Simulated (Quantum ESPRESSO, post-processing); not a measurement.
# GaP, zinc blende or diamond type, strained in the (001) plane, stepped through biaxial strain in the plane, part 6 of 6

Wanted: a table for GaP, zinc blende or diamond type, strained in the (001) plane against biaxial strain in the plane, and what can be fitted to it.

Quantum ESPRESSO 7.5; plane-wave DFT, PBE, GBRV ultrasoft pseudopotentials.

So far. Step 9 (Relaxing cell and ions, 3 %):  The last row is no step: it is a fresh SCF in the final cell with a new plane-wave basis, +2 meV from the row before. Step 12 (Variable-cell relaxation, 4 %):  The last row is no step: it is a fresh SCF in the final cell with a new plane-wave basis, +2 meV from the row before.

## Step 13: Self-consistent run, 4 %

The input, m8.scf.in:

```
&control
  prefix = 'm8.scf'
  outdir = './out'
  pseudo_dir = './pseudo'
  calculation = 'scf'
  tprnfor = .true.
/
&system
  ibrav = 0
  nat = 4
  ntyp = 2
  ecutwfc = 40
  ecutrho = 200
  occupations = 'fixed'
  nbnd = 28
/
&electrons
  conv_thr = 1e-09
  mixing_beta = 0.6
  electron_maxstep = 120
/
ATOMIC_SPECIES
  Ga  69.7230  ga_pbe_v1.4.uspp.F.UPF
  P   30.9738  p_pbe_v1.5.uspp.F.UPF
CELL_PARAMETERS angstrom
  4.04936751000000 0.00000000000000 0.00000000000000
  0.00000000000000 4.04936751000000 0.00000000000000
  0.00000000000000 0.00000000000000 5.30955328100000
ATOMIC_POSITIONS crystal
  Ga  0.000000000000 0.000000000000 0.000000000000
  P   0.500000000000 0.000000000000 0.249999999600
  Ga  0.500000000000 0.500000000000 0.500000000000
  P   0.000000000000 0.500000000000 0.750000000400
K_POINTS automatic
  6 6 6 0 0 0
```

Launch:

```console
OMP_NUM_THREADS=1 mpirun -n 4 pw.x -nk 4 -in m8.scf.in > m8.scf.out
```

The log of the run:

```text
[banner, memory and clock lines left out]
Program PWSCF v.7.5 starts
[...]
Message from routine setup:
[...]
number of electrons       =        48.00
     number of Kohn-Sham states=           28
     kinetic-energy cutoff     =      40.0000  Ry
     charge density cutoff     =     200.0000  Ry
[...]
number of k points=    40
[...]
Dense  grid:    28073 G-vectors     FFT dimensions: (  36,  36,  45)
[...]
Starting wfcs are   32 randomized atomic wfcs
[...]
estimated scf accuracy    <      13.80413804 Ry
[...]
estimated scf accuracy    <       8.74986510 Ry
[...]
estimated scf accuracy    <       0.63180337 Ry
[...]
estimated scf accuracy    <       0.13126548 Ry
[...]
estimated scf accuracy    <       0.00018469 Ry
[...]
estimated scf accuracy    <       0.00017464 Ry
[...]
estimated scf accuracy    <       0.00008731 Ry
[...]
estimated scf accuracy    <       0.00001874 Ry
[...]
estimated scf accuracy    <       0.00000201 Ry
[...]
estimated scf accuracy    <       0.00000014 Ry
[...]
estimated scf accuracy    <          3.6E-09 Ry
[...]
highest occupied, lowest unoccupied level (ev):     7.0341    7.9928
!    total energy              =    -861.83465809 Ry
     estimated scf accuracy    <          1.0E-10 Ry
[...]
one-electron contribution =    -807.77102449 Ry
     hartree contribution      =     419.25474425 Ry
     xc contribution           =    -108.85873575 Ry
     ewald contribution        =    -364.45964211 Ry
     convergence has been achieved in  12 iterations
[...]
Total force =     0.000004     Total SCF correction =     0.000008
[...]
```

Run time: 12 s. Hardware: 4 MPI ranks of Intel Xeon Platinum 8375C at 2.90GHz (Ice Lake), shared host; peak memory 0.38 GiB.

Numbers from this step:

| Quantity | Value |
| --- | --- |
| free energy | -11725.8579 eV |
| valence top, on the run's zero | 7.034 eV |
| conduction bottom, on the run's zero | 7.993 eV |
| gap by band count | 0.9587 eV |

## Step 14: Complex bands with pwcond.x, 4 %

The input, m8.cbs.in:

```
&inputcond
  outdir = './out'
  prefixl = 'm8.scf'
  band_file = 'm8.cbs'
  ikind = 0
  ewind = 4.0
  epsproj = 1e-05
  nz1 = 7
  energy0 = 3.5
  denergy = -0.1
/
3
  0.00000000 0.00000000 1.00000000
  0.50000000 0.00000000 1.00000000
  0.50000000 0.50000000 1.00000000
46
```

Launch:

```console
OMP_NUM_THREADS=1 mpirun -n 4 pwcond.x -in m8.cbs.in > m8.cbs.out
```

The log of the run:

```text
[banner, memory and clock lines left out]
Program PWCOND v.7.5 starts
[citation notice left out]

[...]
./out/m8.scf.save/

     IMPORTANT: XC functional enforced from input :
     Exchange-correlation= PBE
                           (   1   4   3   4   0   0   0)
     Any further DFT definition will be discarded
     Please, verify this is what you really want

     Check: negative core charge=   -0.000001
     Reading collected, re-writing distributed wavefunctions

===== INPUT FILE containing the left lead =====

     GEOMETRY:

[...]
0.1208336  -0.0000000   3.4000000
  -0.3632444  -0.0000000   3.4000000
   0.4943767  -0.0000000   3.4000000
[... further energies and points left out ...]
---  E-Ef =   -0.9000000  k =    0.5000000   0.5000000
---  ie =         45  ik =          3
 Nchannels of the left tip =            0
 Right moving states:
   k1(2pi/a)   k2(2pi/a)   E-Ef (eV)
 Left moving states:
   k1(2pi/a)   k2(2pi/a)   E-Ef (eV)

---  E-Ef =   -1.0000000  k =    0.5000000   0.5000000
---  ie =         46  ik =          3
 Nchannels of the left tip =            0
 Right moving states:
   k1(2pi/a)   k2(2pi/a)   E-Ef (eV)
 Left moving states:
   k1(2pi/a)   k2(2pi/a)   E-Ef (eV)

[...]
```

Elapsed: 2.3 min, on 4 MPI ranks; peak memory 0.32 GiB; 9.2 min of CPU time.

K across = (0, 0) in the cell's reciprocal vectors; values within 0.0025 1/Å of each other count once, columns are sorted by size at each energy, a dash where no further value was kept. The Im kz of the slowest decaying states by energy, zero at the highest filled level of the SCF mesh:

```csv
energy (eV),decay 1 (Å⁻¹),decay 2 (Å⁻¹),decay 3 (Å⁻¹)
-1.00,0.676,1.47,1.78
-0.90,0.659,1.46,1.77
-0.80,0.642,1.45,1.76
-0.60,0.607,1.44,1.74
-0.50,0.588,1.43,1.73
-0.40,0.569,1.42,1.72
-0.30,0.079,0.549,1.41
-0.10,0.164,0.507,1.40
0.00,0.005,0.19,0.485
0.10,0.041,0.211,0.462
0.20,0.054,0.228,0.437
0.30,0.062,0.243,0.41
0.50,0.067,0.268,0.351
0.60,0.065,0.277,0.317
0.70,0.06,0.279,0.285
0.80,0.05,0.235,0.293
0.90,0.032,0.179,0.299
1.10,0.308,1.30,1.56
1.20,0.015,0.311,1.29
1.30,0.314,1.28,1.54
1.40,0.315,1.27,1.53
1.60,0.316,1.25,1.51
1.70,0.316,1.25,1.50
1.80,0.315,1.24,1.49
1.90,0.313,1.23,1.48
2.00,0.31,1.22,1.47
2.20,0.302,1.20,1.44
2.30,0.298,1.19,1.43
2.40,0.056,0.292,1.19
2.50,0.073,0.285,1.18
2.60,0.083,0.278,1.17
2.80,0.086,0.26,1.15
2.90,0.079,0.25,1.14
3.00,0.065,0.238,1.13
3.10,0.031,0.224,1.12
3.30,0.192,1.10,1.31
3.40,0.172,1.09,1.30
3.50,0.025,0.147,1.09
```

## Step 15: The series side by side

The series in one table, energies over the lowest:

```csv
biaxial strain in the plane,energy (eV),gap on the mesh (eV),peak of the slowest decay at Γ (1/Å),energy of that peak over the valence top (eV),"peak of the slowest decay at (1/2, 0) (1/Å)"
-4 %,0.1263,1.307,0.131,0.6,0.18
-3 %,0.0704,1.417,0.124,0.7,-
-2 %,0.0313,1.523,0.117,0.7,-
-1 %,0.0084,1.585,0.109,0.7,-
0 %,0.0000,1.58,0.101,0.8,-
1 %,0.0059,1.421,0.093,0.7,-
2 %,0.0246,1.263,0.084,0.6,-
3 %,0.0557,1.109,0.076,0.6,-
4 %,0.0980,0.9587,0.067,0.5,0.168
```

## Step 16: A check by hand

Within ±2 % E = 69.7 eV × ε². With E = V M ε² for equal strain along both axes, M = 69.7/83.32 Å³ × 160.2 = 134 GPa.

## Step 17: Outcome

| Property | Result |
| --- | --- |
| gap on the mesh, at -4 % and at 4 % | 1.31, 0.96 eV |
| peak of the slowest decay at Γ, at -4 % and at 4 % | 0.13, 0.07 1/Å |
| energy of that peak over the valence top, at -4 % and at 4 % | 0.60, 0.50 eV |
| biaxial modulus, with c free | 134 GPa |

The series holds 9 members; biaxial modulus, with c free: 134 GPa (PBE, GBRV ultrasoft). From -4 % to 4 % the gap on the mesh goes from 1.31 to 0.96 eV by way of 1.59 at -1 %. From -4 % to 4 % the peak of the slowest decay at Γ falls from 0.13 to 0.07 1/Å. From -4 % to 4 % the energy of that peak over the valence top goes from 0.60 to 0.50 eV by way of 0.80 at 0 %. Atoms keep their symmetric sites, so polar or tilted distortions are left out; semilocal gaps and decay constants are too small; no spin-orbit coupling; three points across.

[Logs are printed without paths, hosts, clocks, repeated set-up lines and the standing remarks that a program may print on its own settings, such as how far it seeks lower states.]

[Hosts, paths, dates, database ids (printed as entryN), source tags and the programs' standing remarks are cut or masked in the printed files.]

[Maps of the electrostatic potential energy from the unnamed code leave out the sawtooth potential of an applied field or a dipole correction, so their vacuum need not be flat; planar profiles and work functions include it.]
